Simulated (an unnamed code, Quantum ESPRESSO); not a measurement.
# The work function of Ti(0001), 4 layers, one monolayer of H on top sites, level by level, part 2 of 7

How much energy does it take to lift an electron out of Ti(0001), 4 layers, one monolayer of H on top sites, and how far do the settings matter?

Quantum ESPRESSO 7.5; plane-wave DFT, PBE, GBRV ultrasoft pseudopotentials; geometry and cross-check by the unnamed code with PAW datasets.

So far. Step 2 (Relaxation with the unnamed code): The relaxation lowers the energy by 18 meV an atom. Held were the atoms numbered 1 and 2; the forces quoted are those on the free ones.

### 3. Ground state

A dipole correction (tefield, dipfield, eamp = 0) lets each face keep its own vacuum level; its ramp sits in the vacuum at emaxpos, and symmetry is switched off.

Level of this step: plane-wave DFT, PBE, GBRV ultrasoft pseudopotentials (Quantum ESPRESSO 7.5).

The input, scf.in:

```
&control
  prefix = 'scf'
  outdir = './out'
  pseudo_dir = './pseudo'
  calculation = 'scf'
  tprnfor = .true.
  tefield = .true.
  dipfield = .true.
/
&system
  ibrav = 0
  nat = 5
  ntyp = 2
  ecutwfc = 40
  ecutrho = 200
  occupations = 'smearing'
  smearing = 'mv'
  degauss = 0.02
  edir = 3
  emaxpos = 0.97
  eopreg = 0.04
  eamp = 0.0
/
&electrons
  conv_thr = 1e-07
  mixing_beta = 0.4
  electron_maxstep = 120
  mixing_mode = 'local-TF'
/
ATOMIC_SPECIES
  Ti  47.8670  ti_pbe_v1.4.uspp.F.UPF
  H   1.0080  h_pbe_v1.4.uspp.F.UPF
CELL_PARAMETERS angstrom
  2.95000000002073 0.00000000000000 0.00000000000000
  1.47500000001037 2.55477494118205 0.00000000000000
  0.00000000000000 0.00000000000000 26.02690000000000
ATOMIC_POSITIONS crystal
  Ti  0.666666666667 0.666666666667 0.318900829500
  Ti  0.000000000000 0.000000000000 0.408896180500
  Ti  0.666666666667 0.666666666667 0.497740910814
  Ti  0.000000000000 0.000000000000 0.589081933573
  H   -0.000000000000 0.000000000000 0.656338694765
K_POINTS automatic
  12 12 1 0 0 0
```

Command:

```bash
$ OMP_NUM_THREADS=1 mpirun -n 4 pw.x -nk 4 -in scf.in > scf.out
```

The log of the run:

```text
Program PWSCF v.7.5 starts
[citation notice left out]

     Parallel version (MPI & OpenMP), running on       4 processor cores
     Number of MPI processes:                 4
     Threads/MPI process:                     1

     MPI processes distributed on     1 nodes
[...]
Current dimensions of program PWSCF are:
     Max number of different atomic species (ntypx) = 10
     Max number of k-points (npk) =  40000
     Max angular momentum in pseudopotentials (lmaxx) =  4
     Presently no symmetry can be used with electric field

     K-points division:     npool     =       4
     Subspace diagonalization in iterative solution of the eigenvalue problem:
     a serial algorithm will be used

     G-vector sticks info
     --------------------
     sticks:   dense  smooth     PW     G-vecs:    dense   smooth      PW
     Sum         433     349    121                63437    45343    8995

     Using Slab Decomposition

     bravais-lattice index     =            0
     lattice parameter (alat)  =       5.5747  a.u.
     unit-cell volume          =    1323.7126 (a.u.)^3
     number of atoms/cell      =            5
     number of atomic types    =            2
     number of electrons       =        49.00
     number of Kohn-Sham states=           30
     kinetic-energy cutoff     =      40.0000  Ry
     charge density cutoff     =     200.0000  Ry
     scf convergence threshold =      1.0E-07
     mixing beta               =       0.4000
     number of iterations used =            8  local-TF  mixing
     Exchange-correlation=  SLA  PW   PBX  PBC
                           (   1   4   3   4   0   0   0)

     celldm(1)=   5.574692  celldm(2)=   0.000000  celldm(3)=   0.000000
     celldm(4)=   0.000000  celldm(5)=   0.000000  celldm(6)=   0.000000

     crystal axes: (cart. coord. in units of alat)
               a(1) = (   1.000000   0.000000   0.000000 )
               a(2) = (   0.500000   0.866025   0.000000 )
               a(3) = (   0.000000   0.000000   8.822678 )

     reciprocal axes: (cart. coord. in units 2 pi/alat)
               b(1) = (  1.000000 -0.577350  0.000000 )
               b(2) = (  0.000000  1.154701  0.000000 )
               b(3) = (  0.000000  0.000000  0.113344 )

     PseudoPot. # 1 for Ti read from file:
     ./pseudo/ti_pbe_v1.4.uspp.F.UPF
     Pseudo is Ultrasoft + core correction, Zval = 12.0
     Generated by new atomic code, or converted to UPF format
     Using radial grid of  851 points,  6 beta functions with:
                l(1) =   0
                l(2) =   0
                l(3) =   1
                l(4) =   1
                l(5) =   2
                l(6) =   2
     Q(r) pseudized with  6 coefficients,  rinner =    1.000   1.000   1.000
                                                       1.000   1.000

     PseudoPot. # 2 for H  read from file:
     ./pseudo/h_pbe_v1.4.uspp.F.UPF
     Pseudo is Ultrasoft, Zval =  1.0
     Generated by new atomic code, or converted to UPF format
     Using radial grid of  615 points,  2 beta functions with:
                l(1) =   0
                l(2) =   0
     Q(r) pseudized with  8 coefficients,  rinner =    0.700

     atomic species   valence    mass     pseudopotential
     Ti               12.00    47.86700     Ti( 1.00)
     H                 1.00     1.00800     H ( 1.00)

     No symmetry found

   Cartesian axes

     site n.     atom                  positions (alat units)
         1        Ti     tau(   1) = (   1.0000000   0.5773503   2.8135593  )
         2        Ti     tau(   2) = (   0.0000000   0.0000000   3.6075593  )
         3        Ti     tau(   3) = (   1.0000000   0.5773503   4.3914078  )
         4        Ti     tau(   4) = (   0.0000000   0.0000000   5.1972802  )
         5        H      tau(   5) = (   0.0000000   0.0000000   5.7906649  )

     number of k points=    74  Marzari-Vanderbilt smearing, width (Ry)=  0.0200
                       cart. coord. in units 2pi/alat
        k(    1) = (   0.0000000   0.0000000   0.0000000), wk =   0.0138889
        k(    2) = (   0.0000000   0.0962250   0.0000000), wk =   0.0277778
        k(    3) = (   0.0000000   0.1924501   0.0000000), wk =   0.0277778
        k(    4) = (   0.0000000   0.2886751   0.0000000), wk =   0.0277778
        k(    5) = (   0.0000000   0.3849002   0.0000000), wk =   0.0277778
        k(    6) = (   0.0000000   0.4811252   0.0000000), wk =   0.0277778
        k(    7) = (   0.0000000  -0.5773503   0.0000000), wk =   0.0138889
        k(    8) = (   0.0833333  -0.0481125   0.0000000), wk =   0.0277778
        k(    9) = (   0.0833333   0.0481125   0.0000000), wk =   0.0277778
        k(   10) = (   0.0833333   0.1443376   0.0000000), wk =   0.0277778
[...]
k(   74) = (  -0.5000000  -0.2886751   0.0000000), wk =   0.0138889

     Dense  grid:    63437 G-vectors     FFT dimensions: (  25,  25, 225)

     Smooth grid:    45343 G-vectors     FFT dimensions: (  24,  24, 200)

     Check: negative core charge=   -0.000003

     Initial potential from superposition of free atoms

     starting charge      44.9998, renormalised to      49.0000

     negative rho (up, down):  1.160E-02 0.000E+00

     Adding external electric field

     Computed dipole along edir(3) :
        Dipole               -0.8861 Ry au,         -2.2522 Debye
        Dipole field         -0.0084 Ry au,

        Potential amp.        0.7943 Ry
        Total length         47.2164 bohr

     Starting wfcs are   41 randomized atomic wfcs

     Self-consistent Calculation

     iteration #  1     ecut=    40.00 Ry     beta= 0.40
     Davidson diagonalization with overlap
     ethr =  1.00E-02,  avg # of iterations =  4.9

     negative rho (up, down):  2.393E-02 0.000E+00

     Adding external electric field

     Computed dipole along edir(3) :
        Dipole               -0.8151 Ry au,         -2.0719 Debye
        Dipole field         -0.0077 Ry au,

        Potential amp.        0.7308 Ry
        Total length         47.2164 bohr

     total energy              =    -477.95053847 Ry
     estimated scf accuracy    <     131.19705492 Ry

     iteration #  2     ecut=    40.00 Ry     beta= 0.40
[...]
negative rho (up, down):  4.662E-02 0.000E+00

[...]
negative rho (up, down):  8.439E-03 0.000E+00

[...]
Dipole               -0.1972 Ry au,         -0.5013 Debye
[...]
total energy              =    -477.98884147 Ry
     estimated scf accuracy    <       0.07908848 Ry

     iteration # 14     ecut=    40.00 Ry     beta= 0.40
[...]
negative rho (up, down):  7.158E-03 0.000E+00

[...]
Dipole               -0.1766 Ry au,         -0.4490 Debye
[...]
total energy              =    -477.98889214 Ry
     estimated scf accuracy    <       0.06012868 Ry

[...]
iteration # 22     ecut=    40.00 Ry     beta= 0.40
[...]
negative rho (up, down):  6.590E-03 0.000E+00

[...]
Dipole               -0.1666 Ry au,         -0.4236 Debye
[...]
total energy              =    -477.98902362 Ry
     estimated scf accuracy    <       0.00001070 Ry

     iteration # 23     ecut=    40.00 Ry     beta= 0.40
[...]
negative rho (up, down):  6.734E-03 0.000E+00

[...]
Dipole               -0.1676 Ry au,         -0.4259 Debye
[...]
total energy              =    -477.98902404 Ry
     estimated scf accuracy    <       0.00000548 Ry

     iteration # 24     ecut=    40.00 Ry     beta= 0.40
[...]
negative rho (up, down):  6.809E-03 0.000E+00

[...]
Dipole               -0.1665 Ry au,         -0.4232 Debye
[...]
total energy              =    -477.98902311 Ry
     estimated scf accuracy    <       0.00001315 Ry

     iteration # 25     ecut=    40.00 Ry     beta= 0.40
[...]
negative rho (up, down):  6.911E-03 0.000E+00

[...]
Dipole               -0.1647 Ry au,         -0.4185 Debye
[...]
total energy              =    -477.98902277 Ry
     estimated scf accuracy    <       0.00001396 Ry

     iteration # 26     ecut=    40.00 Ry     beta= 0.40
[...]
negative rho (up, down):  7.008E-03 0.000E+00

[...]
Dipole               -0.1636 Ry au,         -0.4158 Debye
[...]
total energy              =    -477.98902272 Ry
     estimated scf accuracy    <       0.00000044 Ry

     iteration # 27     ecut=    40.00 Ry     beta= 0.40
[...]
negative rho (up, down):  7.040E-03 0.000E+00

[...]
Dipole               -0.1640 Ry au,         -0.4167 Debye
[...]
total energy              =    -477.98902274 Ry
     estimated scf accuracy    <       0.00000104 Ry

     iteration # 28     ecut=    40.00 Ry     beta= 0.40
[...]
negative rho (up, down):  7.053E-03 0.000E+00

[...]
Dipole               -0.1636 Ry au,         -0.4158 Debye
[...]
total energy              =    -477.98902275 Ry
     estimated scf accuracy    <       0.00000136 Ry

     iteration # 29     ecut=    40.00 Ry     beta= 0.40
[...]
negative rho (up, down):  7.069E-03 0.000E+00

[...]
Dipole               -0.1629 Ry au,         -0.4140 Debye
[...]
End of self-consistent calculation

          k = 0.0000 0.0000 0.0000 (  5715 PWs)   bands (ev):

   -55.5429 -55.4873 -55.3957 -55.2896 -31.9912 -31.8718 -31.6258 -31.5162
   -31.5161 -31.5091 -31.5091 -31.3997 -31.3699 -31.3699 -31.2905 -31.2905
    -4.4229  -3.5881  -2.4858  -1.5501  -1.1004   1.3100   1.6371   1.9027
     2.0868   2.0874   2.1269   2.1343   2.1343   2.2388

          k = 0.0000 0.0962 0.0000 (  5701 PWs)   bands (ev):

   -55.5382 -55.4822 -55.3911 -55.2859 -31.9806 -31.8672 -31.6311 -31.5468
   -31.5374 -31.5235 -31.5164 -31.4176 -31.3794 -31.3775 -31.3175 -31.2961
    -4.2369  -3.4151  -2.3261  -1.4011  -0.9801   1.2696   1.5461   1.6501
     1.8929   1.9787   2.1332   2.1928   2.2502   2.3109

          k = 0.0000 0.1925 0.0000 (  5696 PWs)   bands (ev):

   -55.5251 -55.4683 -55.3783 -55.2760 -31.9520 -31.8567 -31.6623 -31.6313
   -31.5973 -31.5435 -31.5362 -31.4819 -31.3981 -31.3943 -31.3822 -31.3115
    -3.7054  -2.9290  -1.8916  -1.0112  -0.6400   1.0106   1.1576   1.4692
     1.5487   1.6937   2.0083   2.2700   2.4387   2.4655

          k = 0.0000 0.2887 0.0000 (  5682 PWs)   bands (ev):

   -55.5073 -55.4492 -55.3608 -55.2626 -31.9157 -31.8534 -31.7475 -31.7343
   -31.6609 -31.5708 -31.5631 -31.5557 -31.4651 -31.4257 -31.4029 -31.3327
    -2.9142  -2.2391  -1.3313  -0.5670  -0.2361   0.6161   0.8300   1.1301
     1.3472   1.5282   1.9575   2.1109   2.4698   2.4821

          k = 0.0000 0.3849 0.0000 (  5658 PWs)   bands (ev):

   -55.4894 -55.4300 -55.3431 -55.2492 -31.9054 -31.8876 -31.8522 -31.7877
   -31.7318 -31.6098 -31.5980 -31.5898 -31.5100 -31.4530 -31.4225 -31.3542
    -2.0316  -1.5583  -0.9000  -0.3561  -0.1385   0.3194   0.6139   0.9191
     1.4256   1.7387   1.9889   2.2087   2.3234   2.4013

          k = 0.0000 0.4811 0.0000 (  5634 PWs)   bands (ev):

   -55.4762 -55.4159 -55.3300 -55.2396 -31.9641 -31.9395 -31.8970 -31.8223
   -31.7506 -31.6315 -31.6179 -31.6093 -31.5299 -31.4727 -31.4405 -31.3699
    -1.3321  -1.1480  -0.7578  -0.4526  -0.0823   0.1185   0.5101   0.7985
     1.5654   1.9752   2.1896   2.3361   2.5133   2.7520

[...]
the Fermi energy is     1.4011 ev

!    total energy              =    -477.98902275 Ry
     estimated scf accuracy    <       0.00000003 Ry
     smearing contrib. (-TS)   =      -0.00244042 Ry
     internal energy E=F+TS    =    -477.98658233 Ry

     The total energy is F=E-TS. E is the sum of the following terms:
     one-electron contribution =   -3904.08516902 Ry
     hartree contribution      =    1947.25483359 Ry
     xc contribution           =     -72.63986461 Ry
     ewald contribution        =    1551.48336581 Ry
     electric field correction =       0.00025190 Ry

     convergence has been achieved in  29 iterations

     negative rho (up, down):  7.069E-03 0.000E+00

     Forces acting on atoms (cartesian axes, Ry/au):

     atom    1 type  1   force =     0.00000003   -0.00000014    0.01990434
     atom    2 type  1   force =    -0.00000107   -0.00000015   -0.01921912
     atom    3 type  1   force =     0.00000113   -0.00000007    0.00041163
     atom    4 type  1   force =     0.00000018    0.00000012   -0.00140303
     atom    5 type  2   force =    -0.00000027    0.00000024    0.00030618

     Total force =     0.027709     Total SCF correction =     0.000803

[...]
=------------------------------------------------------------------------------=
   JOB DONE.
=------------------------------------------------------------------------------=
[key lines of the parts left out:]
Dipole field         -0.0015 Ry au,
```

Read from the output:

| Item | Value |
| --- | --- |
| free energy | -6503.3720 eV |
| Fermi energy | 1.401 eV |
| dipole along the normal | -0.08619 e·Å |

The run needed 29 iterations to bring the estimated error under 1e-07 Ry; the largest force on any atom, held or free, is 0.51 eV/Å.

### 4. Electrostatic potential

The vacuum level is read from the electrostatic potential (plot_num = 11), averaged over planes.

The input, pot.in:

```
&inputpp
  prefix = 'scf'
  outdir = './out'
  filplot = 'pot.dat'
  plot_num = 11
/
```

Command:

```bash
$ OMP_NUM_THREADS=1 mpirun -n 4 pp.x -in pot.in > pot.out
```

The log of the run:

```text
[banner, memory and clock lines left out]
Program POST-PROC v.7.5 starts

          URL

     ./out/scf.save/

     IMPORTANT: XC functional enforced from input :
     Exchange-correlation= PBE
                           (   1   4   3   4   0   0   0)
     Any further DFT definition will be discarded
     Please, verify this is what you really want

     Check: negative core charge=   -0.000003

     negative rho (up, down):  7.069E-03 0.000E+00

     Adding external electric field

     Computed dipole along edir(3) :
        Dipole               -0.1629 Ry au,         -0.4140 Debye
        Dipole field         -0.0015 Ry au,

        Potential amp.        0.1460 Ry
        Total length         47.2164 bohr

     Calling punch_plot, plot_num =  11

     Adding external electric field

     Computed dipole along edir(3) :
        Dipole               -0.1629 Ry au,         -0.4140 Debye
        Dipole field         -0.0015 Ry au,

        Potential amp.        0.1460 Ry
        Total length         47.2164 bohr

     Writing data to file  pot.dat
     Message from routine chdens:
     namelist plot not found or invalid, exiting
```

Numbers from this step:

* work function of the upper face: 6.490 eV
* slope of the potential above: 1.67e-6 eV/Å
* upper vacuum line continued to the top atoms, over the Fermi level: 6.490 eV
* work function of the lower face: 4.419 eV
* slope of the potential below: -7.76e-4 eV/Å
* lower vacuum line continued to the bottom atoms, over the Fermi level: 4.415 eV

The potential energy, planar mean oscillates, so the rows of the table below give means over windows of 2.31 Å about each position, cut where the curve ends. Its maxima inside the range that stand out by 2 % of the span (Å: eV): 9.5: -0.173, 11.8: -0.507, 14.1: -0.294, 21.9: 6.49. Its minima: 8.3: -19.5, 10.6: -19.4, 13.0: -19.3, 15.4: -19.6.

Electrostatic potential energy of an electron, with the sawtooth; zero at the Fermi level. Table of potential energy, planar mean by z; means over each step:

z (Å), potential energy, planar mean (eV) and a bar from the least value:
```
     1.16        4.5 ##########################
     3.46        4.4 ##########################
     5.77        3.9 #########################
     8.08       -8.7 #
    10.39       -8.7 #
    12.70       -8.8 
    15.01       -9.0 
    17.32        3.8 #########################
    19.63        6.5 ##############################
    21.94        6.5 ##############################
    24.25        6.5 ##############################
```

Electrostatic potential energy in the ca plane at fractional y = 0.000, with atoms of Ti and H within 0.2 Å of it. With pseudopotentials it is smooth inside the atoms' cores, unlike the true potential.

Values in eV, 5 rows by 16 columns, each cell a mean:
```
  0  -5 -54 -19   0   0 -18 -55  -8  -2   6   6   6   6   6   6
 -8  -1 -10  -3  -5  -5  -3 -10   1   5   6   6   6   6   6   6
-12   0  -2   0  -9  -8   0  -2   2   6   6   6   6   6   6   6
 -4  -2 -23  -7  -3  -3  -7 -24  -1   4   6   6   6   6   6   6
  1  -7 -64 -25   1   1 -23 -65 -13  -7   6   6   6   6   6   6
```
Columns run along c (16.0 Å, from fractional 0.32 to 0.93 of the cell; values clipped at the 3rd and 97th percentile), rows up along a (3.0 Å). Atoms in or near the plane, at fractional coordinates: Ti at (0.41, 0.00), Ti at (0.59, 0.00), H at (0.66, 0.00).

The vacuum is flat to 0.8 meV/Å, so its level is well defined. Inside the slab the curve depends on the local part of the pseudopotentials; only the vacuum level has a meaning of its own.

### 5. Macroscopic average

average.x takes the planar mean and smooths it over a window of one repeat.

The input, avg.in:

```
1
pot.dat
1.0
444
3
4.4263055017
```

Command:

```bash
$ OMP_NUM_THREADS=1 average.x < avg.in > avg.out
```

The log of the run:

```text
[banner, memory and clock lines left out]
Program AVERAGE v.7.5 starts

          URL

     Reading header from file  pot.dat
     Reading data from file  pot.dat
     Output written to file avg.dat

[...]
```

The potential energy (planar mean) oscillates, so the rows of the table below give means over windows of 2.34 Å about each position, cut where the curve ends. Its maxima inside the range that stand out by 2 % of the span (Å: eV): 9.5: -0.180, 11.8: -0.513, 14.1: -0.278, 25.1: 6.50. Its minima: 8.3: -19.5, 10.7: -19.3, 13.0: -19.3, 15.4: -19.7.

Electrostatic potential energy of an electron, with the sawtooth; zero at the Fermi level; window 2.3423 Å. Table of potential energy by z; means over each step:

```csv
z (Å),planar mean (eV),running mean (eV)
1.17,4.45,4.59
3.51,4.42,4.41
5.85,3.81,3.09
8.19,-8.71,-7.60
10.53,-8.64,-8.68
12.87,-8.73,-8.72
15.21,-8.86,-8.11
17.55,4.51,3.43
19.89,6.49,6.47
22.23,6.49,6.49
24.57,6.39,6.23
```

Where the running mean is not flat inside, average.x's window, rounded to the grid, doesn't match the spacings there.

(Continued in part 3 of 7.)

[Logs are printed without paths, hosts, clocks, repeated set-up lines and the standing remarks that a program may print on its own settings, such as how far it seeks lower states.]

[Hosts, paths, dates, database ids (printed as entryN), source tags and the programs' standing remarks are cut or masked in the printed files.]

[Maps of the electrostatic potential energy from the unnamed code leave out the sawtooth potential of an applied field or a dipole correction, so their vacuum need not be flat; planar profiles and work functions include it.]
